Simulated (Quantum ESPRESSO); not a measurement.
# CO2 (invented, CdI2 type): band edges, effective masses and transport, part 4 of 7

How do electrons and holes move in CO2 (invented, CdI2 type)? Find the band edges, their curvature and the transport coefficients against doping.

Quantum ESPRESSO 7.5; DFT PBEsol, scalar-relativistic, plane waves, GBRV ultrasoft pseudopotentials.

So far, gap on the ground-state mesh (eV): step 2 (a first look on a coarse mesh) 4.61; step 3 (relaxing the structure) 4.79. The relaxed cell has a = 2.348, c = 5.104 Å (conventional setting).

### 5. Band mesh and path

A mesh of 18×18×8 points at fixed density shows where the extrema lie and feeds the interpolation.

The input, nscf.in:

```
&CONTROL
  verbosity = 'high'
  calculation = 'nscf'
  prefix      = 'x'
  outdir      = './tmp'
  pseudo_dir  = './pseudo'
/
&SYSTEM
  nbnd = 17
  ibrav       = 0
  nat         = 3
  ntyp        = 2
  ecutwfc     = 45.0
  ecutrho     = 270.0
  occupations = 'fixed'
/
&ELECTRONS
  diago_full_acc = .true.
  diago_thr_init = 1.0d-9
  conv_thr         = 1.0d-12
  mixing_beta      = 0.7
  electron_maxstep = 100
/
ATOMIC_SPECIES
 C      12.0110  C.upf
 O      15.9990  O.upf
CELL_PARAMETERS angstrom
     2.348070461    0.000000000    0.000000000
    -1.174035231    2.033488669    0.000000000
     0.000000000    0.000000000    5.103641151
ATOMIC_POSITIONS crystal
 C      0.000000000   0.000000000   0.000000000
 O      0.333333333   0.666666667   0.171556534
 O      0.666666667   0.333333333   0.828443466
K_POINTS automatic
 18 18 8 0 0 0
```

Launch:

```sh
OMP_NUM_THREADS=1 mpirun -n 4 pw.x -nk 4 -in nscf.in > nscf.out
```

What it wrote:

```text
[banner, memory and clock lines left out]
Program PWSCF v.7.5

     Atomic positions and unit cell read from directory:
     ./tmp/x.save/

     Message from routine setup:
     using ibrav=0 with symmetry is DISCOURAGED, use correct ibrav instead

     G-vector sticks info

     bravais-lattice index     =            0
     lattice parameter (alat)  =       4.4372  a.u.
     unit-cell volume          =     164.4484 (a.u.)^3
     number of atoms/cell      =            3
     number of atomic types    =            2
     number of electrons       =        16.00
     number of Kohn-Sham states=           17
     kinetic-energy cutoff     =      45.0000  Ry
     charge density cutoff     =     270.0000  Ry
     Exchange-correlation= SLA  PW   PSX  PSC
                           (   1   4  10   8   0   0   0)

     celldm(1)=   4.437210  celldm(2)=   0.000000  celldm(3)=   0.000000
     celldm(4)=   0.000000  celldm(5)=   0.000000  celldm(6)=   0.000000

     crystal axes: (cart. coord. in units of alat)
               a(1) = (   1.000000   0.000000   0.000000 )
               a(2) = (  -0.500000   0.866025   0.000000 )
               a(3) = (   0.000000   0.000000   2.173547 )

     reciprocal axes: (cart. coord. in units 2 pi/alat)
               b(1) = (  1.000000  0.577350 -0.000000 )
               b(2) = (  0.000000  1.154701  0.000000 )
               b(3) = (  0.000000 -0.000000  0.460077 )

     PseudoPot. # 1 for C  read from file:
     ./pseudo/C.upf
     Pseudo is Ultrasoft + core correction, Zval =  4.0
     Using radial grid of  721 points,  4 beta functions with:
                l(1) =   0
                l(2) =   0
                l(3) =   1
                l(4) =   1
     Q(r) pseudized with  8 coefficients,  rinner =    1.100   1.100   1.100

     PseudoPot. # 2 for O  read from file:
     ./pseudo/O.upf
     Pseudo is Ultrasoft + core correction, Zval =  6.0
     Using radial grid of  737 points,  5 beta functions with:
                l(1) =   0
                l(2) =   0
                l(3) =   1
                l(4) =   1
                l(5) =   2
     Q(r) pseudized with  8 coefficients,  rinner =    0.900   0.900   0.900
                                                       0.900   0.900

     atomic species   valence    mass     pseudopotential
     C                 4.00    12.01100     C ( 1.00)
     O                 6.00    15.99900     O ( 1.00)

     12 Sym. Ops., with inversion, found

   Cartesian axes

     site n.     atom                  positions (alat units)
         1        C      tau(   1) = (   0.0000000   0.0000000   0.0000000  )
         2        O      tau(   2) = (  -0.0000000   0.5773503   0.3728862  )
         3        O      tau(   3) = (   0.5000000   0.2886751   1.8006607  )

   Crystallographic axes

     site n.     atom                  positions (cryst. coord.)
         1        C      tau(   1) = (  0.0000000  0.0000000  0.0000000  )
         2        O      tau(   2) = (  0.3333333  0.6666667  0.1715565  )
         3        O      tau(   3) = (  0.6666667  0.3333333  0.8284435  )

     number of k points=   266
                       cart. coord. in units 2pi/alat
        k(    1) = (   0.0000000   0.0000000   0.0000000), wk =   0.0007716
        k(    2) = (   0.0000000   0.0000000   0.0575097), wk =   0.0015432
        k(    3) = (   0.0000000   0.0000000   0.1150194), wk =   0.0015432
        k(    4) = (   0.0000000   0.0000000   0.1725291), wk =   0.0015432
        k(    5) = (   0.0000000   0.0000000  -0.2300387), wk =   0.0007716
        k(    6) = (   0.0000000   0.0641500   0.0000000), wk =   0.0046296
        [...]

                       cryst. coord.
        k(    1) = (   0.0000000   0.0000000   0.0000000), wk =   0.0007716
        k(    2) = (   0.0000000   0.0000000   0.1250000), wk =   0.0015432
        k(    3) = (   0.0000000   0.0000000   0.2500000), wk =   0.0015432
        k(    4) = (   0.0000000   0.0000000   0.3750000), wk =   0.0015432
        k(    5) = (   0.0000000   0.0000000  -0.5000000), wk =   0.0007716
        k(    6) = (   0.0000000   0.0555556   0.0000000), wk =   0.0046296
        [...]

     Dense  grid:    12357 G-vectors     FFT dimensions: (  24,  24,  54)

     Smooth grid:     6761 G-vectors     FFT dimensions: (  20,  20,  45)

     Dynamical RAM for                 wfc:       0.22 MB

     Dynamical RAM for     wfc (w. buffer):       0.22 MB

     Dynamical RAM for           str. fact:       0.38 MB

     Dynamical RAM for           local pot:       0.00 MB

     Dynamical RAM for          nlocal pot:       0.43 MB

     Dynamical RAM for                qrad:       1.88 MB

     Dynamical RAM for          rho,v,vnew:       1.28 MB

     Dynamical RAM for           G-vectors:       0.76 MB

     Dynamical RAM for          h,s,v(r/c):       0.05 MB

     Dynamical RAM for          <psi|beta>:       0.01 MB

     Dynamical RAM for                 psi:       0.43 MB

     Dynamical RAM for                hpsi:       0.43 MB

     Dynamical RAM for                spsi:       0.43 MB

     Dynamical RAM for      wfcinit/wfcrot:       0.44 MB

     Dynamical RAM for           addusdens:       5.23 MB

     Check: negative core charge=   -0.000004

     The potential is recalculated from file :
     ./tmp/x.save/charge-density

     Starting wfcs are   12 randomized atomic wfcs +    5 random wfcs

     Band Structure Calculation
     Davidson diagonalization with overlap

     Computing kpt #:     1  of    67 on this pool

     Computing kpt #:     2  of    67 on this pool

     Computing kpt #:     3  of    67 on this pool

     Computing kpt #:     4  of    67 on this pool

     Computing kpt #:     5  of    67 on this pool

     Computing kpt #:     6  of    67 on this pool

     Computing kpt #:     7  of    67 on this pool

     Computing kpt #:     8  of    67 on this pool

     Computing kpt #:     9  of    67 on this pool

     Computing kpt #:    10  of    67 on this pool

     Computing kpt #:    11  of    67 on this pool

     Computing kpt #:    12  of    67 on this pool

     Computing kpt #:    13  of    67 on this pool

     Computing kpt #:    14  of    67 on this pool

     Computing kpt #:    15  of    67 on this pool

     Computing kpt #:    16  of    67 on this pool

[...]
Computing kpt #:    60  of    67 on this pool

     Computing kpt #:    61  of    67 on this pool

     Computing kpt #:    62  of    67 on this pool

     Computing kpt #:    63  of    67 on this pool

     Computing kpt #:    64  of    67 on this pool

     Computing kpt #:    65  of    67 on this pool

     Computing kpt #:    66  of    67 on this pool

     Computing kpt #:    67  of    67 on this pool

     ethr =  1.00E-09,  avg # of iterations = 19.7

     End of band structure calculation

          k = 0.0000 0.0000 0.0000 (   825 PWs)   bands (ev):

   -19.9962 -14.4409  -2.2571   2.9669   2.9669   3.7465   4.1851   4.1851
    11.0403  11.0602  11.9187  11.9187  15.9627  25.7887  28.9552  30.2657
    30.7981

          k = 0.0000 0.0000 0.0575 (   843 PWs)   bands (ev):

   -19.9949 -14.4469  -2.2052   2.9666   2.9666   3.6419   4.1854   4.1854
    11.0343  11.1476  11.9177  11.9177  15.9363  25.7239  29.0467  30.3003
    30.7857

          k = 0.0000 0.0000 0.1150 (   855 PWs)   bands (ev):

   -19.9917 -14.4614  -2.0742   2.9663   2.9663   3.3894   4.1863   4.1863
    11.0330  11.3426  11.9159  11.9159  15.8701  25.5849  29.2216  30.4025
    30.7565

          k = 0.0000 0.0000 0.1725 (   842 PWs)   bands (ev):

   -19.9885 -14.4758  -1.9339   2.9661   2.9661   3.1349   4.1872   4.1872
    11.0331  11.5333  11.9143  11.9143  15.8002  25.4646  29.3409  30.5247
    30.7278

     [... levels at further points cut ...]
          k =-0.2778 0.5453-0.1725 (   831 PWs)   bands (ev):

   -14.0594 -13.0785  -7.3655  -3.2804  -2.4337  -1.4256   3.6696   4.2262
    11.6029  14.6070  15.2094  15.4656  22.3708  24.1545  24.8291  26.0581
    26.8288

     highest occupied, lowest unoccupied level (ev):     4.6551    9.4432

     XML data file, pseudopotentials, collected wavefunctions
```

Wall time 6 s (4 MPI ranks of Arm Neoverse V1, shared host); peak memory 0.08 GiB.

Numbers from this step:

| Quantity | Value |
| --- | --- |
| gap on the band mesh | 4.788 eV |

### 6. Bands along a path

The levels are followed along a path through the zone.

A path through the symmetry points, for the eye.

bands.in, as its differences from nscf.in of step 5:

```diff
@@ -2,3 +2,3 @@
   verbosity = 'high'
-  calculation = 'nscf'
+  calculation = 'bands'
   prefix      = 'x'
@@ -34,3 +34,12 @@
  O      0.666666667   0.333333333   0.828443466
-K_POINTS automatic
- 18 18 8 0 0 0
+K_POINTS crystal
+ 75
+   0.000000000  0.000000000  0.000000000 1
+   0.062500000  0.000000000  0.000000000 1
+   0.125000000  0.000000000  0.000000000 1
+   0.187500000  0.000000000  0.000000000 1
+   0.250000000  0.000000000  0.000000000 1
+   0.312500000  0.000000000  0.000000000 1
+   0.375000000  0.000000000  0.000000000 1
+   0.437500000  0.000000000  0.000000000 1
+      [... 67 more points cut here ...]
```

Launch:

```sh
OMP_NUM_THREADS=1 mpirun -n 4 pw.x -nk 4 -in bands.in > bands.out
```

What it wrote:

```text
[banner, memory and clock lines left out]
Program PWSCF v.7.5

     Atomic positions and unit cell read from directory:
     ./tmp/x.save/

     Message from routine setup:
     using ibrav=0 with symmetry is DISCOURAGED, use correct ibrav instead

     G-vector sticks info

     bravais-lattice index     =            0
     lattice parameter (alat)  =       4.4372  a.u.
     unit-cell volume          =     164.4484 (a.u.)^3
     number of atoms/cell      =            3
     number of atomic types    =            2
     number of electrons       =        16.00
     number of Kohn-Sham states=           17
     kinetic-energy cutoff     =      45.0000  Ry
     charge density cutoff     =     270.0000  Ry
     Exchange-correlation= SLA  PW   PSX  PSC
                           (   1   4  10   8   0   0   0)

     celldm(1)=   4.437210  celldm(2)=   0.000000  celldm(3)=   0.000000
     celldm(4)=   0.000000  celldm(5)=   0.000000  celldm(6)=   0.000000

     crystal axes: (cart. coord. in units of alat)
               a(1) = (   1.000000   0.000000   0.000000 )
               a(2) = (  -0.500000   0.866025   0.000000 )
               a(3) = (   0.000000   0.000000   2.173547 )

     reciprocal axes: (cart. coord. in units 2 pi/alat)
               b(1) = (  1.000000  0.577350 -0.000000 )
               b(2) = (  0.000000  1.154701  0.000000 )
               b(3) = (  0.000000 -0.000000  0.460077 )

     PseudoPot. # 1 for C  read from file:
     ./pseudo/C.upf
     Pseudo is Ultrasoft + core correction, Zval =  4.0
     Using radial grid of  721 points,  4 beta functions with:
                l(1) =   0
                l(2) =   0
                l(3) =   1
                l(4) =   1
     Q(r) pseudized with  8 coefficients,  rinner =    1.100   1.100   1.100

     PseudoPot. # 2 for O  read from file:
     ./pseudo/O.upf
     Pseudo is Ultrasoft + core correction, Zval =  6.0
     Using radial grid of  737 points,  5 beta functions with:
                l(1) =   0
                l(2) =   0
                l(3) =   1
                l(4) =   1
                l(5) =   2
     Q(r) pseudized with  8 coefficients,  rinner =    0.900   0.900   0.900
                                                       0.900   0.900

     atomic species   valence    mass     pseudopotential
     C                 4.00    12.01100     C ( 1.00)
     O                 6.00    15.99900     O ( 1.00)

     12 Sym. Ops., with inversion, found

   Cartesian axes

     site n.     atom                  positions (alat units)
         1        C      tau(   1) = (   0.0000000   0.0000000   0.0000000  )
         2        O      tau(   2) = (  -0.0000000   0.5773503   0.3728862  )
         3        O      tau(   3) = (   0.5000000   0.2886751   1.8006607  )

   Crystallographic axes

     site n.     atom                  positions (cryst. coord.)
         1        C      tau(   1) = (  0.0000000  0.0000000  0.0000000  )
         2        O      tau(   2) = (  0.3333333  0.6666667  0.1715565  )
         3        O      tau(   3) = (  0.6666667  0.3333333  0.8284435  )

     number of k points=    75
                       cart. coord. in units 2pi/alat
        k(    1) = (   0.0000000   0.0000000   0.0000000), wk =   0.0266667
        k(    2) = (   0.0625000   0.0360844   0.0000000), wk =   0.0266667
        k(    3) = (   0.1250000   0.0721688   0.0000000), wk =   0.0266667
        k(    4) = (   0.1875000   0.1082532   0.0000000), wk =   0.0266667
        k(    5) = (   0.2500000   0.1443376   0.0000000), wk =   0.0266667
        k(    6) = (   0.3125000   0.1804220   0.0000000), wk =   0.0266667
        [...]

                       cryst. coord.
        k(    1) = (   0.0000000   0.0000000   0.0000000), wk =   0.0266667
        k(    2) = (   0.0625000   0.0000000   0.0000000), wk =   0.0266667
        k(    3) = (   0.1250000   0.0000000   0.0000000), wk =   0.0266667
        k(    4) = (   0.1875000   0.0000000   0.0000000), wk =   0.0266667
        k(    5) = (   0.2500000   0.0000000   0.0000000), wk =   0.0266667
        k(    6) = (   0.3125000   0.0000000   0.0000000), wk =   0.0266667
        [...]

     Dense  grid:    12357 G-vectors     FFT dimensions: (  24,  24,  54)

     Smooth grid:     6761 G-vectors     FFT dimensions: (  20,  20,  45)

     Dynamical RAM for                 wfc:       0.22 MB

     Dynamical RAM for     wfc (w. buffer):       0.22 MB

     Dynamical RAM for           str. fact:       0.38 MB

     Dynamical RAM for           local pot:       0.00 MB

     Dynamical RAM for          nlocal pot:       0.43 MB

     Dynamical RAM for                qrad:       1.88 MB

     Dynamical RAM for          rho,v,vnew:       1.28 MB

     Dynamical RAM for           G-vectors:       0.76 MB

     Dynamical RAM for          h,s,v(r/c):       0.05 MB

     Dynamical RAM for          <psi|beta>:       0.01 MB

     Dynamical RAM for                 psi:       0.43 MB

     Dynamical RAM for                hpsi:       0.43 MB

     Dynamical RAM for                spsi:       0.43 MB

     Dynamical RAM for      wfcinit/wfcrot:       0.44 MB

     Dynamical RAM for           addusdens:       5.23 MB

     Check: negative core charge=   -0.000004

     The potential is recalculated from file :
     ./tmp/x.save/charge-density

     Starting wfcs are   12 randomized atomic wfcs +    5 random wfcs

     Band Structure Calculation
     Davidson diagonalization with overlap

     Computing kpt #:     1  of    19 on this pool

     Computing kpt #:     2  of    19 on this pool

     Computing kpt #:     3  of    19 on this pool

     Computing kpt #:     4  of    19 on this pool

     Computing kpt #:     5  of    19 on this pool

     Computing kpt #:     6  of    19 on this pool

     Computing kpt #:     7  of    19 on this pool

     Computing kpt #:     8  of    19 on this pool

     Computing kpt #:     9  of    19 on this pool

     Computing kpt #:    10  of    19 on this pool

     Computing kpt #:    11  of    19 on this pool

     Computing kpt #:    12  of    19 on this pool

     Computing kpt #:    13  of    19 on this pool

     Computing kpt #:    14  of    19 on this pool

     Computing kpt #:    15  of    19 on this pool

     Computing kpt #:    16  of    19 on this pool

     Computing kpt #:    17  of    19 on this pool

     Computing kpt #:    18  of    19 on this pool

     Computing kpt #:    19  of    19 on this pool

     ethr =  1.00E-09,  avg # of iterations = 20.8

     End of band structure calculation

          k = 0.0000 0.0000 0.0000 (   825 PWs)   bands (ev):

   -19.9962 -14.4409  -2.2571   2.9669   2.9669   3.7465   4.1851   4.1851
    11.0403  11.0602  11.9187  11.9187  15.9627  25.7887  28.9552  30.2657
    30.7981

          k = 0.0625 0.0361 0.0000 (   833 PWs)   bands (ev):

   -19.8943 -14.3618  -2.1987   2.2681   2.6149   3.6962   4.0291   4.3668
    11.2970  11.3516  11.9409  12.0581  16.1219  25.7205  28.2734  28.9511
    31.0146

          k = 0.1250 0.0722 0.0000 (   844 PWs)   bands (ev):

   -19.5903 -14.1313  -2.0480   0.7140   1.9177   3.1390   3.9060   4.5887
    11.2868  11.9497  12.4401  12.6256  16.5500  25.5666  26.3949  28.9015
    31.6491

          k = 0.1875 0.1083 0.0000 (   840 PWs)   bands (ev):

   -19.0899 -13.7729  -2.0037  -0.9697   1.1639   2.0869   3.9951   4.6618
    10.9160  12.5679  12.9681  13.6740  17.1346  24.9331  25.4399  28.7074
    31.1178

     [... levels at further points cut ...]
          k = 0.3333 0.5774 0.0000 (   825 PWs)   bands (ev):

   -13.4866 -13.4866  -7.5565  -2.5223  -2.5223  -2.2697   3.8725   3.8725
    11.5547  15.2492  15.2492  15.3722  22.2933  23.9004  23.9004  28.6240
    28.6240

     XML data file, pseudopotentials, collected wavefunctions
```

Wall time 2.4 s (4 MPI ranks); peak memory 0.08 GiB; 9.2 s of CPU time.

Electronic bands along the path, in eV, zero at the Fermi or highest occupied level of the dense run; v1 is the highest filled band, c1 the lowest empty one:

```csv
point,v4,v3,v2,v1,c1,c2,c3,c4
Γ,-1.69,-0.91,-0.47,-0.47,6.38,6.41,7.26,7.26
halfway,-4.19,-3.57,-0.56,-0.05,5.83,8.33,8.87,9.98
M,-5.59,-3.29,-0.67,-0.43,4.79,8.28,9.97,11.58
halfway,-6.93,-4.22,-1.20,-0.41,6.12,9.69,9.81,11.40
K,-7.18,-6.92,-0.78,-0.78,6.90,10.59,10.59,10.72
halfway,-5.50,-2.60,-1.60,-0.16,6.67,8.20,9.63,10.03
Γ,-1.69,-0.91,-0.47,-0.47,6.38,6.41,7.26,7.26
halfway,-1.69,-1.27,-0.47,-0.47,6.38,6.69,7.26,7.26
A,-1.69,-1.63,-0.47,-0.47,6.38,6.96,7.26,7.26
halfway,-4.19,-3.43,-0.98,-0.06,5.85,8.49,8.87,10.19
L,-5.58,-3.15,-0.68,-0.44,4.81,8.40,9.99,11.07
halfway,-6.96,-4.20,-1.08,-0.37,6.15,9.73,9.75,11.04
H,-7.22,-6.95,-0.67,-0.67,7.04,10.38,10.38,10.66
halfway,-5.30,-2.63,-1.49,-0.48,6.70,8.12,9.53,10.52
A,-1.69,-1.63,-0.47,-0.47,6.38,6.96,7.26,7.26
jump to L,-5.58,-3.15,-0.68,-0.44,4.81,8.40,9.99,11.07
halfway,-5.58,-3.22,-0.67,-0.43,4.80,8.34,9.98,11.32
M,-5.59,-3.29,-0.67,-0.43,4.79,8.28,9.97,11.58
jump to H,-7.22,-6.95,-0.67,-0.67,7.04,10.38,10.38,10.66
halfway,-7.20,-6.94,-0.72,-0.72,6.97,10.49,10.49,10.69
K,-7.18,-6.92,-0.78,-0.78,6.90,10.59,10.59,10.72
```

The electronic bands as a text plot (rows in eV, shown from -8.0 to 7.3 only):

```
    6.9 | ++         ++++++++++  ++++          ++++++++++++   +++
    6.3 |+  +       +          +++++ ++       +           +
    5.7 |    ++    +                   ++    +
    5.0 |      ++++                      ++++              +++
    4.4 |
    3.8 |
    3.1 |
    2.5 |
    1.9 |
    1.2 |
    0.6 |
    0.0 | ******        ****  *     ******    *  ****   **
   -0.7 |***************    *********  ******* **    ************
   -1.3 |  *       **  *   * *   ******       *  *** * ****
   -2.0 |**             *** *  ******               * *   *
   -2.6 | ***              *  *     ***              *  **
   -3.2 |   *   ***                   **  ***              ***
   -3.9 |  * ***   *     **  *       *  **   *      *  *
   -4.5 |    **                        **
   -5.1 |      *    *   *   *            *    *   *****
   -5.8 |   *   ***    ******         **  ***  * ***  *    ***
   -6.4 |    **    * * *                *    *   *
   -7.0 |           ***    *                  * *    *        ***
   -7.7 |      *     *                   *     *
         Γ       M    K        Γ   A       L    H        A|LM|H K
```

On this path the gap is indirect, 4.78 eV, with the valence top between Γ and M and the conduction bottom at M. The least direct gap is 5.22 eV.

(Continued in part 5 of 7.)

[Launcher and loader lines and one remark on files are left out of these logs.]

[Logs are printed without paths, hosts, clocks, repeated set-up lines and the standing remarks that a program may print on its own settings, such as how far it seeks lower states.]

[Hosts, paths, dates, database ids (printed as entryN), source tags and the programs' standing remarks are cut or masked in the printed files.]
